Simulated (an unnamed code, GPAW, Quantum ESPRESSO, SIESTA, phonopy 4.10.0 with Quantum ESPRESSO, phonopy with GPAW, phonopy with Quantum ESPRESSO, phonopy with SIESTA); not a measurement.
# RbH3Pb (Pm-3m): modes at Γ in several programs

Wanted: relaxed cell and Γ modes of RbH3Pb (Pm-3m), from more than one program.

Calculated with Quantum ESPRESSO 7.5; DFT LDA, plane waves, GBRV ultrasoft pseudopotentials (first level).

The structure was built from a prototype and need not be the compound's stable phase.

## (1) Starting point

It takes space group Pm-3m (No. 221, cubic). The conventional cell has a = 4.978 Å, b = 4.978 Å, c = 4.978 Å, α = 90.00°, β = 90.00°, γ = 90.00°. Nearest to Rb lie 12 H at 3.52 Å. Pb has 6 H at 2.49 Å nearest. Nearest to H lie 2 Pb at 2.49 Å. Farther neighbours are not listed.

Structure file:

```cif
data_structure
_symmetry_space_group_name_H-M 'Pm-3m'
_symmetry_Int_Tables_number 221
_cell_length_a 4.9784
_cell_length_b 4.9784
_cell_length_c 4.9784
_cell_angle_alpha 90.000
_cell_angle_beta 90.000
_cell_angle_gamma 90.000
_cell_volume 123.39
loop_
_atom_site_label
_atom_site_type_symbol
_atom_site_symmetry_multiplicity
_atom_site_Wyckoff_symbol
_atom_site_fract_x
_atom_site_fract_y
_atom_site_fract_z
_atom_site_occupancy
Rb1 Rb 1 a 0.00000 0.00000 0.00000 1
Pb1 Pb 1 b 0.50000 0.50000 0.50000 1
H1 H 3 c 0.50000 0.50000 0.00000 1
```

## (2) A probe with smearing

A cheap run with smearing and empty bands tells whether the crystal has a gap, which sets the smearing width and the k meshes later on.

This step: DFT LDA, scalar-relativistic, plane waves, PAW; PAW set soft_1 (unnamed code).

input.yaml

```yaml
crystal:
  lattice:
    - [4.9784, 0.0, 0.0]
    - [0.0, 4.9784, 0.0]
    - [0.0, 0.0, 4.9784]
  atoms:
    - { symbol: Rb, position: [0.0, 0.0, 0.0] }
    - { symbol: Pb, position: [0.5, 0.5, 0.5] }
    - { symbol: H, position: [0.5, 0.5, 0.0] }
    - { symbol: H, position: [0.5, 0.0, 0.5] }
    - { symbol: H, position: [0.0, 0.5, 0.5] }
kpoints:
  mp_grid: { grid: [4, 4, 4] }
hamiltonian:
  xc: lda
  pseudopotentials: { kind: paw, paw: { folder: soft_1 }, xc_functional: pbe }
scf:
  occupations: { method: gaussian, width: 0.1 }
output:
  forces: true
  stress: true
  eigenvalues: true
```

The run is started by

```
> dft run input.yaml --threads 2 --pin off --max-ram 5120MiB --backend cpu --events-out ev --progress --plain --runs-dir out
```

Numbers of over 12 decimals in the logs are rounded to 6 here.

Log:

```text
Engine: dft, aarch64-unknown-linux-gnu
Pseudopotentials: kind: paw
Pseudopotential: Rb, paw, valence charge 9, recommended cutoff 420 eV (normal), soft_1/Rb.paw
Pseudopotential: Pb, paw, valence charge 14, recommended cutoff 420 eV (normal), soft_1/Pb.paw
Pseudopotential: H, paw, valence charge 1, recommended cutoff 420 eV (normal), soft_1/H.paw
Functional definition: SPW92
  exchange = slater_x
  correlation = pw_c
Crystal: 5 atoms, lattice volume = 123.387 Å³
Basis set: ecut = 420 eV, 2469 PW (Γ)
Bands: 18, of which v1, the nominal top of the filled ones, is band 13 counted from 1 (12 counted from 0)
Symmetry: 48 space group operations
Space group: Pm-3m (ITA 221), of the structure as read, at distance tolerance 5.0e-5 Å
k-points: 10 of 64
Non-local potential: Rb, projectors of the file, l = 0: 3, l = 1: 2, l = 2: 2
Non-local potential: Pb, projectors of the file, l = 0: 2, l = 1: 2, l = 2: 2, l = 3: 1
[...]
--- Forces (eV/Å), atoms counted from 1 ---
  atom   1  Rb    -0.00000000     0.00000000    -0.00000000
  atom   2  Pb     0.00000000     0.00000000     0.00000000
  atom   3  H     -0.00000000    -0.00000000     0.00000000
  atom   4  H      0.00000000    -0.00000000     0.00000000
  atom   5  H      0.00000000    -0.00000000    -0.00000000
  max |Σ_I F_I| component: 4.04e-30 eV/Å
--- Stress (GPa, compression-positive) ---
       -4.726179      -0.000000       0.000000
       -0.000000      -4.726179       0.000000
        0.000000       0.000000      -4.726179
  P = ⅓ Tr σ = -4.7262 GPa (-47.262 kbar)
--- Band table (eV; the first three rows and the last of 10) ---
  k-point 0: bands = [... 9 lower, -5.8122, 1.7803, 1.7803, 2.7620, 3.7761, 3.7761, 3.7761, 8.2325, ... 1 higher]
  k-point 1: bands = [... 9 lower, -5.6297, 0.3255, 1.8716, 2.6483, 3.8176, 3.8176, 6.2213, 7.4140, ... 1 higher]
  k-point 2: bands = [... 9 lower, -5.4201, -0.6089, 1.9718, 2.9191, 3.8571, 3.8571, 6.4776, 6.8318, ... 1 higher]
  k-point 9: bands = [... 9 lower, -4.8188, -0.2690, -0.2690, -0.2690, 6.5375, 6.5375, 6.5375, 8.4522, ... 1 higher]
[key lines of the parts left out:]
SCF converged after 7 iterations
Free energy (F): -14820.523518 eV
Fermi energy:    3.347138 eV
```

Elapsed: 1.4 s, on 2 threads of Arm Neoverse V2, shared host; peak memory 0.31 GiB.

Worked out from the results:

```yaml
pressure: -4.726 GPa
gap_on_the_k_mesh: 0.8570 eV
volume_per_atom: 24.68 Å³
```

A gap of 0.86 eV opens on this mesh, so the crystal is taken as an insulator; the start stands at -4.7 GPa.

## (3) Relaxing the cell, Quantum ESPRESSO LDA

A level has its own equilibrium cell, which is sought here; levels that aren't relaxed below take the first one's cell. Plane waves with GBRV ultrasoft potentials: the basis doesn't move with the atoms and converges with the cutoff.

This step: DFT LDA, plane waves, GBRV ultrasoft pseudopotentials (Quantum ESPRESSO 7.5).

relax.py

```python
import os
import numpy as np
from ase.io import read, write
from ase.calculators.espresso import Espresso, EspressoProfile
from ase.constraints import FixSymmetry
from ase.optimize import BFGS
from ase.filters import FrechetCellFilter

def calculator(label):
    return Espresso(profile=EspressoProfile(command='mpirun -n 2 pw.x -nk 2', pseudo_dir=os.path.abspath('pseudo')), directory=label,
                    pseudopotentials={'Rb': 'Rb.upf', 'Pb': 'Pb.upf', 'H': 'H.upf'}, kpts=(6, 6, 6),
                    input_data=dict(ecutwfc=54.0, ecutrho=324.0, occupations='smearing', smearing='gaussian', degauss=0.002, conv_thr=1e-10,
                                    mixing_beta=0.7, electron_maxstep=200, tprnfor=True, tstress=True))

atoms = read('POSCAR')
atoms.set_constraint(FixSymmetry(atoms, symprec=1e-3))
atoms.calc = calculator('relax')
opt = BFGS(FrechetCellFilter(atoms), trajectory='relax.traj')
if not opt.run(fmax=0.002, steps=80):
    raise RuntimeError('relaxation not converged')
print('cell', atoms.cell.cellpar().round(4), 'volume per atom', round(atoms.get_volume() / len(atoms), 4))
```

POSCAR

```
Rb Pb H 
 1.0000000000000000
     4.9783999999999997    0.0000000000000000    0.0000000000000000
     0.0000000000000000    4.9783999999999997    0.0000000000000000
     0.0000000000000000    0.0000000000000000    4.9783999999999997
 Rb  Pb  H  
   1   1   3
Direct
  0.0000000000000000  0.0000000000000000  0.0000000000000000
  0.5000000000000000  0.5000000000000000  0.5000000000000000
  0.5000000000000000  0.5000000000000000  0.0000000000000000
  0.5000000000000000  0.0000000000000000  0.5000000000000000
  0.0000000000000000  0.5000000000000000  0.5000000000000000
```

The run is started by

```
> python relax.py
```

Log:

```text
[clock times left out]
Step          Energy          fmax
BFGS:    0    -3002.189837        0.797983
BFGS:    1    -3002.216914        0.786333
BFGS:    2    -3002.619885        0.550379
BFGS:    3    -3002.861530        0.245718
BFGS:    4    -3002.919216        0.021388
BFGS:    5    -3002.919603        0.004810
BFGS:    6    -3002.919617        0.000049
cell [ 4.449  4.449  4.449 90.    90.    90.   ] volume per atom 17.6122
```

Relaxation path:

| step | energy less that of the first step (eV) | volume (Å³) |
| --- | --- | --- |
| 1 | 0.0000 | 123.39 |
| 2 | -0.0271 | 122.55 |
| 3 | -0.4300 | 108.69 |
| 4 | -0.6717 | 96.40 |
| 5 | -0.7294 | 87.51 |
| 6 | -0.7298 | 88.19 |
| 7 | -0.7298 | 88.06 |

| conventional cell, symmetrised | before | after | change |
| --- | --- | --- | --- |
| a (Å) | 4.978 | 4.449 | -10.6 % |
| b (Å) | 4.978 | 4.449 | -10.6 % |
| c (Å) | 4.978 | 4.449 | -10.6 % |
| volume (Å³/atom) | 24.68 | 17.61 | -28.6 % |

Final coordinates:

```
CELL_PARAMETERS angstrom
4.44899 0.00000 0.00000
0.00000 4.44899 0.00000
0.00000 0.00000 4.44899
ATOMIC_POSITIONS crystal
Rb 0.00000 0.00000 0.00000
Pb 0.50000 0.50000 0.50000
H 0.50000 0.50000 0.00000
H 0.50000 0.00000 0.50000
H 0.00000 0.50000 0.50000
```

Numbers from this step:

- volume per atom: 17.61 Å³

The cutoff is raised for this step, since the stress converges more slowly than the forces and a low one would shrink the cell.

## (4) Displaced cells, Quantum ESPRESSO LDA (own cell)

At the zone centre all cells move alike, so single atoms of the unit cell are moved, by 0.03 Å along the few directions that symmetry leaves unlike.

forces.py

```python
import os
import numpy as np
from ase.io import read, write
from ase.calculators.espresso import Espresso, EspressoProfile
from glob import glob

def calculator(label):
    return Espresso(profile=EspressoProfile(command='mpirun -n 2 pw.x -nk 2', pseudo_dir=os.path.abspath('pseudo')), directory=label,
                    pseudopotentials={'Rb': 'Rb.upf', 'Pb': 'Pb.upf', 'H': 'H.upf'}, kpts=(6, 6, 6),
                    input_data=dict(ecutwfc=40.0, ecutrho=240.0, occupations='smearing', smearing='gaussian', degauss=0.002, conv_thr=1e-10,
                                    mixing_beta=0.7, electron_maxstep=200, tprnfor=True, tstress=False))

forces = []
for name in sorted(glob('POSCAR-*')):
    atoms = read(name, format='vasp')
    atoms.calc = calculator(name.replace('POSCAR', 'disp'))
    forces.append(atoms.get_forces())
    print(name, 'energy', round(atoms.get_potential_energy(), 6), 'eV  largest force', round(float(abs(forces[-1]).max()), 5), 'eV/A', flush=True)
np.save('forces.npy', np.array(forces))
```

POSCAR

```
Rb Pb H 
 1.0000000000000000
     4.4489872999999971    0.0000000000000000    0.0000000000000000
     0.0000000000000000    4.4489872999999971    0.0000000000000000
     0.0000000000000000    0.0000000000000000    4.4489872999999971
 Rb  Pb  H  
   1   1   3
Direct
  0.0000000000000000  0.0000000000000000  0.0000000000000000
  0.5000000000000000  0.5000000000000000  0.5000000000000000
  0.5000000000000000  0.5000000000000000  0.0000000000000000
  0.5000000000000000  0.0000000000000000  0.5000000000000000
  0.0000000000000000  0.5000000000000000  0.5000000000000000
```

displace.py

```python
import phonopy
from phonopy.interface.calculator import read_crystal_structure, write_supercells_with_displacements

cell, info = read_crystal_structure('POSCAR', interface_mode='vasp')
ph = phonopy.Phonopy(cell, supercell_matrix=[1, 1, 1], primitive_matrix='P')
ph.generate_displacements(distance=0.03)
write_supercells_with_displacements('vasp', ph.supercell, ph.supercells_with_displacements)
ph.save('phonopy_disp.yaml')
print(len(ph.supercells_with_displacements), 'displaced supercells of', len(ph.supercell), 'atoms')
```

The run is started by

```
> python displace.py
> python forces.py
```

Log:

```text
POSCAR-001 energy -3002.913681 eV  largest force 0.03655 eV/A
POSCAR-002 energy -3002.91368 eV  largest force 0.07643 eV/A
POSCAR-003 energy -3002.915224 eV  largest force 0.11095 eV/A
```

The largest force components lie between 0.037 and 0.11 eV/Å. The forces are taken at 40 Ry, well under the cutoff of the relaxation, so they carry a larger basis error.

## (5) From forces to phonons, Quantum ESPRESSO LDA (own cell)

Forces over shifts give the constants, symmetry fills in the rest, and the drift of the forces is removed so that the acoustic modes vanish at Γ.

phonons.py

```python
import numpy as np
import phonopy

ph = phonopy.load('phonopy_disp.yaml', produce_fc=False, is_nac=False)
f = np.load('forces.npy')
ph.forces = f - f.mean(axis=1, keepdims=True)
ph.produce_force_constants()
ph.symmetrize_force_constants()
ph.run_qpoints([[0, 0, 0]])
print('THz', np.round(ph.qpoints.frequencies[0], 3))
ph.set_irreps([0, 0, 0], degeneracy_tolerance=0.05)
ph.show_irreps()
```

The run is started by

```
> python phonons.py
```

Log:

```text
THz [-36.743 -36.743 -36.743  -7.054  -7.054  -7.054  -0.      0.      0.
   1.842   1.842   1.842  11.487  11.487  11.487]

-------------------------------
  Irreducible representations
-------------------------------
q-point: [0. 0. 0.]
Point group: m-3m
Point group at q-point: m-3m

Original rotation matrices:

     1         2         3         4         5         6
 --------  --------  --------  --------  --------  --------
  1  0  0  -1  0  0   0 -1  0   0  1  0  -1  0  0   1  0  0
  0  1  0   0 -1  0   1  0  0  -1  0  0   0 -1  0   0  1  0
  0  0  1   0  0 -1   0  0  1   0  0 -1   0  0  1   0  0 -1

     7         8         9        10        11        12
 --------  --------  --------  --------  --------  --------
  0  1  0   0 -1  0   1  0  0  -1  0  0   0 -1  0   0  1  0
 -1  0  0   1  0  0   0 -1  0   0  1  0  -1  0  0   1  0  0
  0  0  1   0  0 -1   0  0 -1   0  0  1   0  0 -1   0  0  1

    13        14        15        16        17        18
 --------  --------  --------  --------  --------  --------
 -1  0  0   1  0  0   0  1  0   0 -1  0   0  0  1   0  0 -1
  0  1  0   0 -1  0   1  0  0  -1  0  0   1  0  0  -1  0  0
  0  0 -1   0  0  1   0  0 -1   0  0  1   0  1  0   0 -1  0

    19        20        21        22        23        24
 --------  --------  --------  --------  --------  --------
  0  0  1   0  0 -1   0  0  1   0  0 -1   0  0  1   0  0 -1
  0 -1  0   0  1  0  -1  0  0   1  0  0   0  1  0   0 -1  0
  1  0  0  -1  0  0   0 -1  0   0  1  0  -1  0  0   1  0  0

    25        26        27        28        29        30
 --------  --------  --------  --------  --------  --------
  0  0 -1   0  0  1   0  0 -1   0  0  1   0  0 -1   0  0  1
  1  0  0  -1  0  0   0 -1  0   0  1  0  -1  0  0   1  0  0
  0 -1  0   0  1  0  -1  0  0   1  0  0   0  1  0   0 -1  0

    31        32        33        34        35        36
 --------  --------  --------  --------  --------  --------
  0  0 -1   0  0  1   0  1  0   0 -1  0   1  0  0  -1  0  0
[...]
37        38        39        40        41        42
 --------  --------  --------  --------  --------  --------
[...]
43        44        45        46        47        48
 --------  --------  --------  --------  --------  --------
[...]
Transformation matrix:

 1.000  0.000  0.000
 0.000  1.000  0.000
 0.000  0.000  1.000

Rotation matrices after transformation matrix:

     E         i        C4        S4       C4^2       sgh
 --------  --------  --------  --------  --------  --------
[...]
C4        S4       C4^2       sgh       C2        sgd
 --------  --------  --------  --------  --------  --------
[...]
C4^2       sgh       C2        sgd       C3        S6
 --------  --------  --------  --------  --------  --------
[...]
C2        sgd       C3        S6        C4        S4
 --------  --------  --------  --------  --------  --------
[...]
C3        S6        C2        sgd       C3        S6
 --------  --------  --------  --------  --------  --------
[...]
C4        S4        C3        S6        C4        S4
 --------  --------  --------  --------  --------  --------
[...]
0  1  0   0 -1  0   0  0  1   0  0 -1   0  0  1   0  0 -1
  1  0  0  -1  0  0   1  0  0  -1  0  0   0 -1  0   0  1  0

    C3        S6        C2        sgd       C3        S6
 --------  --------  --------  --------  --------  --------
  0 -1  0   0  1  0  -1  0  0   1  0  0   0 -1  0   0  1  0
  0  0  1   0  0 -1   0  0  1   0  0 -1   0  0 -1   0  0  1
 -1  0  0   1  0  0   0  1  0   0 -1  0   1  0  0  -1  0  0

    C2        sgd       C3        S6        C4        S4
 --------  --------  --------  --------  --------  --------
 -1  0  0   1  0  0   0  1  0   0 -1  0   1  0  0  -1  0  0
  0  0 -1   0  0  1   0  0 -1   0  0  1   0  0 -1   0  0  1
  0 -1  0   0  1  0  -1  0  0   1  0  0   0  1  0   0 -1  0

Character table:

  1 ( -36.743): T1u
    ( 3,   0.0) ( 3, 180.0) ( 1,   0.0) ( 1, 180.0) ( 1, 180.0) ( 1,   0.0)
    ( 1,   0.0) ( 1, 180.0) ( 1, 180.0) ( 1,   0.0) ( 1, 180.0) ( 1,   0.0)
    ( 1, 180.0) ( 1,   0.0) ( 1, 180.0) ( 1,   0.0) ( 0,   0.0) ( 0,   0.0)
    ( 1, 180.0) ( 1,   0.0) ( 0,   0.0) ( 0,   0.0) ( 1,   0.0) ( 1, 180.0)
    ( 0,   0.0) ( 0,   0.0) ( 1, 180.0) ( 1,   0.0) ( 0,   0.0) ( 0,   0.0)
    ( 1,   0.0) ( 1, 180.0) ( 0,   0.0) ( 0,   0.0) ( 1,   0.0) ( 1, 180.0)
    ( 0,   0.0) ( 0,   0.0) ( 1, 180.0) ( 1,   0.0) ( 0,   0.0) ( 0,   0.0)
    ( 1, 180.0) ( 1,   0.0) ( 0,   0.0) ( 0,   0.0) ( 1,   0.0) ( 1, 180.0)

  4 (  -7.054): T2u
    ( 3,   0.0) ( 3, 180.0) ( 1, 180.0) ( 1,   0.0) ( 1, 180.0) ( 1,   0.0)
    ( 1, 180.0) ( 1,   0.0) ( 1, 180.0) ( 1,   0.0) ( 1,   0.0) ( 1, 180.0)
    ( 1, 180.0) ( 1,   0.0) ( 1,   0.0) ( 1, 180.0) ( 0,   0.0) ( 0,   0.0)
    ( 1,   0.0) ( 1, 180.0) ( 0,   0.0) ( 0,   0.0) ( 1, 180.0) ( 1,   0.0)
    ( 0,   0.0) ( 0,   0.0) ( 1,   0.0) ( 1, 180.0) ( 0,   0.0) ( 0,   0.0)
    ( 1, 180.0) ( 1,   0.0) ( 0,   0.0) ( 0,   0.0) ( 1, 180.0) ( 1,   0.0)
    ( 0,   0.0) ( 0,   0.0) ( 1,   0.0) ( 1, 180.0) ( 0,   0.0) ( 0,   0.0)
    ( 1,   0.0) ( 1, 180.0) ( 0,   0.0) ( 0,   0.0) ( 1, 180.0) ( 1,   0.0)

  7 (  -0.000): T1u
[...]
10 (   1.842): T1u
[...]
13 (  11.487): T1u
    ( 3,   0.0) ( 3, 180.0) ( 1,   0.0) ( 1, 180.0) ( 1, 180.0) ( 1,   0.0)
    ( 1,   0.0) ( 1, 180.0) ( 1, 180.0) ( 1,   0.0) ( 1, 180.0) ( 1,   0.0)
    ( 1, 180.0) ( 1,   0.0) ( 1, 180.0) ( 1,   0.0) ( 0,   0.0) ( 0,   0.0)
    ( 1, 180.0) ( 1,   0.0) ( 0,   0.0) ( 0,   0.0) ( 1,   0.0) ( 1, 180.0)
    ( 0,   0.0) ( 0,   0.0) ( 1, 180.0) ( 1,   0.0) ( 0,   0.0) ( 0,   0.0)
    ( 1,   0.0) ( 1, 180.0) ( 0,   0.0) ( 0,   0.0) ( 1,   0.0) ( 1, 180.0)
    ( 0,   0.0) ( 0,   0.0) ( 1, 180.0) ( 1,   0.0) ( 0,   0.0) ( 0,   0.0)
    ( 1, 180.0) ( 1,   0.0) ( 0,   0.0) ( 0,   0.0) ( 1,   0.0) ( 1, 180.0)
```

Worked out from the results:

```
highest optical zone-centre mode (no LO-TO term) : 383.1 cm⁻¹
lowest optical zone-centre mode                  : -1226 cm⁻¹
```

No LO-TO term; unit eigenvectors of the mass-weighted matrix. Modes at Γ, with each element's share of the kinetic energy (negative means imaginary):

| mode | frequency (cm⁻¹) | symmetry | Rb % | Pb % | H % |
| --- | --- | --- | --- | --- | --- |
| 1 | -1225.6 | T1u | 0 | 0 | 100 |
| 2 | -1225.6 | T1u | 0 | 0 | 100 |
| 3 | -1225.6 | T1u | 0 | 0 | 100 |
| 4 | -235.3 | T2u | 0 | 0 | 100 |
| 5 | -235.3 | T2u | 0 | 0 | 100 |
| 6 | -235.3 | T2u | 0 | 0 | 100 |
| 7 | 0.0 | T1u | 29 | 70 | 1 |
| 8 | 0.0 | T1u | 29 | 70 | 1 |
| 9 | 0.0 | T1u | 29 | 70 | 1 |
| 10 | 61.4 | T1u | 71 | 29 | 0 |
| 11 | 61.4 | T1u | 71 | 29 | 0 |
| 12 | 61.4 | T1u | 71 | 29 | 0 |
| 13 | 383.1 | T1u | 0 | 1 | 99 |
| 14 | 383.1 | T1u | 0 | 1 | 99 |
| 15 | 383.1 | T1u | 0 | 1 | 99 |

Displacements in mode 1 (-1225.6 cm⁻¹), the largest set to 1:
```
Rb1  0.00  0.00  0.00
Pb2  0.00  0.00  0.00
H3   0.00  0.00  1.00
H4   0.00  0.01 -0.17
H5   0.00  0.00 -0.17
```

Displacements in mode 10 (61.4 cm⁻¹), the largest set to 1:
```
Rb1  0.03  1.00 -0.07
Pb2 -0.01 -0.41  0.03
H3  -0.01 -0.40  0.01
H4  -0.01 -0.19  0.03
H5  -0.01 -0.40  0.03
```

The lowest optical mode at Γ is imaginary, 1226i cm⁻¹.

## (6) The level's own cell, GPAW LDA

A level has its own equilibrium cell, which is sought here; levels that aren't relaxed below take the first one's cell. Plane waves don't move with the atoms and converge with the cutoff; the PAW setups add fixed atomic parts.

This step: DFT LDA, scalar-relativistic, plane waves, GPAW PAW setups (GPAW 26.7.0).

relax.py

```python
import os
import numpy as np
from ase.io import read, write
from gpaw import GPAW, PW, FermiDirac
from ase.constraints import FixSymmetry
from ase.optimize import BFGS
from ase.filters import FrechetCellFilter

def calculator(label):
    return GPAW(mode=PW(850), xc='LDA', kpts={'size': (6, 6, 6), 'gamma': True}, occupations=FermiDirac(0.01),
                convergence={'forces': 1e-4, 'density': 1e-7}, maxiter=200, txt=label + '.txt')

atoms = read('POSCAR')
atoms.set_constraint(FixSymmetry(atoms, symprec=1e-3))
atoms.calc = calculator('relax')
opt = BFGS(FrechetCellFilter(atoms), trajectory='relax.traj')
if not opt.run(fmax=0.002, steps=80):
    raise RuntimeError('relaxation not converged')
print('cell', atoms.cell.cellpar().round(4), 'volume per atom', round(atoms.get_volume() / len(atoms), 4))
```

POSCAR is that of step 4.

The run is started by

```
> mpirun -n 2 gpaw python relax.py
```

Log:

```text
[clock times left out]
Step          Energy          fmax
BFGS:    0      -15.672464        0.005274
BFGS:    1      -15.672465        0.005129
BFGS:    2      -15.672476        0.000072
cell [ 4.4466  4.4466  4.4466 90.     90.     90.    ] volume per atom 17.5833
cell [ 4.4466  4.4466  4.4466 90.     90.     90.    ] volume per atom 17.5833
```

Little changed from the start: no atom moved by 0.005 Å and no cell edge by 0.1 %.

Numbers from this step:

| Item | Value |
| --- | --- |
| volume per atom | 17.58 Å³ |

Its volume is 0.2 % below that of the first level. The cutoff is raised for this step, since the stress converges more slowly than the forces and a low one would shrink the cell.

(Part 1 of 2 ends here.)

[Host names and launcher messages were left out of these logs when they were recorded.]

[Logs are printed without paths, hosts, clocks, repeated set-up lines and the standing remarks that a program may print on its own settings, such as how far it seeks lower states.]

[Hosts, paths, dates, database ids (printed as entryN), source tags and the programs' standing remarks are cut or masked in the printed files.]
